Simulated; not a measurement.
# Simulated STM of Au(311), part 3 of 3

Aim: Tersoff-Hamann images and vacuum spectra of Au(311).

Plane-wave DFT, PBE, built-in PAW (the session's first sound run).

So far, work function, upper face (eV): step 2 (relaxing the slab) 4.99; step 3 (images and spectra) 5.01.

## Step 4: The same run with other settings

Level of this step: plane-wave DFT, PBE, built-in PAW; Tersoff-Hamann images.

A run with a changed input: it repeats the earlier run that gave the images with kpoints.mp_grid.grid from [22, 12, 1] to [6, 3, 1]; its output block differs too.

input.yaml reads:

```yaml
crystal:
  lattice:
    - [2.88499567, -1.5e-09, 0.0]
    - [-1.4424978325, 4.7842240808, 0.0]
    - [0.0, 0.0, 25.6111640011]
  atoms:
    - { symbol: Au, position: [0.81818182, 0.63636364, 0.3318865163] }
    - { symbol: Au, position: [0.09090909, 0.18181818, 0.3799189402] }
    - { symbol: Au, position: [0.3649942345, 0.7319530672, 0.43071471] }
    - { symbol: Au, position: [0.6349783529, 0.2719476705, 0.4820146253] }
    - { symbol: Au, position: [0.9037976347, 0.8089101665, 0.5318309423] }
    - { symbol: Au, position: [0.1734290693, 0.3487920279, 0.5817850625] }
    - { symbol: Au, position: [0.4525769976, 0.9078884943, 0.6366577085] }
    - { symbol: Au, position: [0.7238676442, 0.4523976788, 0.6785344672] }
kpoints:
  mp_grid: { grid: [6, 3, 1] }
hamiltonian:
  xc: pbe
scf:
  occupations: { method: fermi_dirac, width: 0.05 }
  convergence: { dr2_threshold: 1.0e-09 }
  n_extra_bands: 18
efield:
  axis: 3
  dipole_correction: true
  ramp_position: 0.97
  ramp_width: 0.06
output:
  band_densities: [{ e_range: [-1.0, 0] }, { e_range: [0, 1.0] }]
  write_potential: true
  write_density: true
  volumetric_format: npy
```

Launch:

```sh
dft run input.yaml --threads 4 --pin off --max-ram 6144MiB --backend cpu --events-out ev --progress --plain --runs-dir out
```

Numbers of over 12 decimals in the logs are rounded to 6 here.

Log:

```text
[...]
Crystal: 8 atoms, lattice volume = 353.497 Å³
Basis set: ecut = 420 eV, 6911 PW (Γ)
Bands: 94, of which v1, the nominal top of the filled ones, is band 76 counted from 1 (75 counted from 0)
Symmetry: 1 space group operations
[...]
k-points: 10 of 18 (time reversal used)
[...]
SCF iter   1: F=—  HF=-105193.149707 eV  |F-HF|=—  |Δ(HF+E_count)|=         —  Δρ=2.96e-3  dr2=4.64e-1  ethr=1.77e-3  p=0.001 e·Å  D=4.61e-4 V/Å  ΔV_dip=-0.01 eV  dr2_dipole=1.11e-3  V_vac-E_F(+/−)=4.42/4.43 eV  ⟨swp⟩=6.8  Hψ=3854  notcnv=0  defer=59
[...]
SCF iter  10: F=-105193.131763 eV  HF=-105193.131763 eV  |F-HF|=2.76e-10  |Δ(HF+E_count)|=   3.52e-9  Δρ=2.23e-7  dr2=2.27e-10  ethr=1.00e-12  p=-0.001 e·Å  D=-4.94e-4 V/Å  ΔV_dip=0.01 eV  dr2_dipole=1.09e-11  V_vac-E_F(+/−)=4.89/4.88 eV  ⟨swp⟩=15.6  Hψ=3896  notcnv=0
SCF 1 converged in 10 iterations: F = -105193.131763 eV  dr2 = 2.27e-10
[...]
SCF converged after 10 iterations
Free energy (F): -105193.131763 eV
[...]
Internal energy: -105193.107567 eV  (E = F + TS)
E sigma→0 (E₀):  -105193.119665 eV
Entropy (-TS):   -0.024196 eV (-3.024 meV/atom)
Fermi energy:    4.945857 eV
Dipole field:    D = -0.000498 V/Å  (p = -0.000972 e·Å, saw-weighted, corrected)
Work function:   Φ+ = 4.8887 eV   Φ− = 4.8759 eV
[...]
--- Band table (eV; the first three rows and the last of 10) ---
  k-point 0: bands = [... 72 lower, 2.9249, 2.9738, 3.0300, 3.3989, 4.8868, 5.2630, 6.6072, 7.1023, ... 14 higher]
  k-point 1: bands = [... 72 lower, 2.8070, 2.9064, 3.0984, 3.1839, 3.5075, 3.7994, 4.8691, 5.5627, ... 14 higher]
  k-point 2: bands = [... 72 lower, 2.8276, 2.9562, 2.9838, 4.0510, 5.6596, 6.0125, 6.7904, 7.6196, ... 14 higher]
  k-point 9: bands = [... 72 lower, 4.8214, 5.2066, 5.5266, 5.8838, 6.2795, 6.5186, 7.2355, 7.6450, ... 14 higher]
--- Band densities, each state counted as filled ---
  window                                       electrons  max residual (eV)  cut levels
  e_range: [-1, 0]                              1.777778             3.7e-6           0
  e_range: [0, 1]                               3.111111             4.1e-4           0
```

Elapsed: 15 s, on 4 threads of Arm Neoverse V1, shared host; peak memory 1 GiB; 59 s of CPU time.

```
                                  quantity  this run  earlier run  difference
            work function, upper face (eV)     4.889        5.007       -0.12
             dipole along the normal (e·Å)  -9.72e-4      1.52e-4     -0.0011
              decay constant at -1 V (Å⁻¹)     1.198        1.290      -0.092
corrugation at -1 V, setpoint from 3 Å (Å)    0.6048       0.5782       0.027
              decay constant at +1 V (Å⁻¹)     1.117        1.112      0.0042
corrugation at +1 V, setpoint from 3 Å (Å)    0.6557       0.6241       0.032
```

What moves beyond 0.01 in its unit (for the dipole 0.5 % and 5e-5 e·Å, for corrugations under 0.1 Å a tenth of their size): dipole along the normal (-0.00112 e·Å), work function, upper face (-0.118 eV), decay constant at -1 V (-0.0925 Å⁻¹), corrugation at +1 V, setpoint from 3 Å (+0.0316 Å) and corrugation at -1 V, setpoint from 3 Å (+0.0266 Å).

The change shows in the results, which are not taken further.

## Step 5: Varying the input

An input spoilt on purpose, to show how the run answers: it repeats the earlier run that gave the images with efield.axis from 3 to 0, and scf.max_iter set to 60; its output block differs too.

Changes to input.yaml since step 4:

```diff
@@ -15,3 +15,3 @@
 kpoints:
-  mp_grid: { grid: [6, 3, 1] }
+  mp_grid: { grid: [22, 12, 1] }
 hamiltonian:
@@ -22,4 +22,5 @@
   n_extra_bands: 18
+  max_iter: 60
 efield:
-  axis: 3
+  axis: 0
   dipole_correction: true
```

Log:

```text
Error: invalid value for `efield.axis`: must be in [1, 3]; got 0
```

Elapsed: 0.03 s, on 4 threads; peak memory 0.031 GiB.

The program refused the input before any cycle.

The program's message: “Error: invalid value for `efield.axis`: must be in [1, 3]; got 0”

The fault put into the input: an axis of 0, outside the range 1 to 3.

## Step 6: Results

```
work function                                                         : 5.01 eV
filled states, sample bias -0.3 V, setpoint the mean density at 3 Å   : corrugation 0.62 Å, highest over Au
filled states, sample bias -0.3 V, setpoint the mean density at 4.5 Å : corrugation 0.37 Å, highest over Au
filled states, sample bias -1 V, setpoint the mean density at 3 Å     : corrugation 0.58 Å, highest over Au
filled states, sample bias -1 V, setpoint the mean density at 4.5 Å   : corrugation 0.31 Å, highest over Au
filled states, sample bias -2 V, setpoint the mean density at 3 Å     : corrugation 0.61 Å, highest over Au
filled states, sample bias -2 V, setpoint the mean density at 4.5 Å   : corrugation 0.31 Å, highest over Au
empty states, sample bias +0.3 V, setpoint the mean density at 3 Å    : corrugation 0.63 Å, highest over Au
empty states, sample bias +0.3 V, setpoint the mean density at 4.5 Å  : corrugation 0.30 Å, highest over Au
empty states, sample bias +1 V, setpoint the mean density at 3 Å      : corrugation 0.62 Å, highest over Au
empty states, sample bias +1 V, setpoint the mean density at 4.5 Å    : corrugation 0.28 Å, highest over Au
empty states, sample bias +2 V, setpoint the mean density at 3 Å      : corrugation 0.73 Å, highest over Au
empty states, sample bias +2 V, setpoint the mean density at 4.5 Å    : corrugation 0.38 Å, highest over Au
```

What this shows: The bright spots lie over Au in the filled states and over Au in the empty states, with corrugations from 0.28 to 0.73 Å. Between 3 and 5 Å the density falls as exp(−2κz) with κ from 1.09 to 1.32 Å⁻¹, so the current drops by a factor of 8.9 to 14 per ångström. On this stepped face the corrugation is mostly the profile of the step. The Tersoff-Hamann model takes an s-wave tip and leaves out forces between tip and sample. The in-plane cell was held at the value typed in, not relaxed. Spin-orbit coupling is left out, which matters for the bands of elements this heavy.

[Logs are printed without paths, hosts, clocks, repeated set-up lines and the standing remarks that a program may print on its own settings, such as how far it seeks lower states.]

[Hosts, paths, dates, database ids (printed as entryN), source tags and the programs' standing remarks are cut or masked in the printed files.]
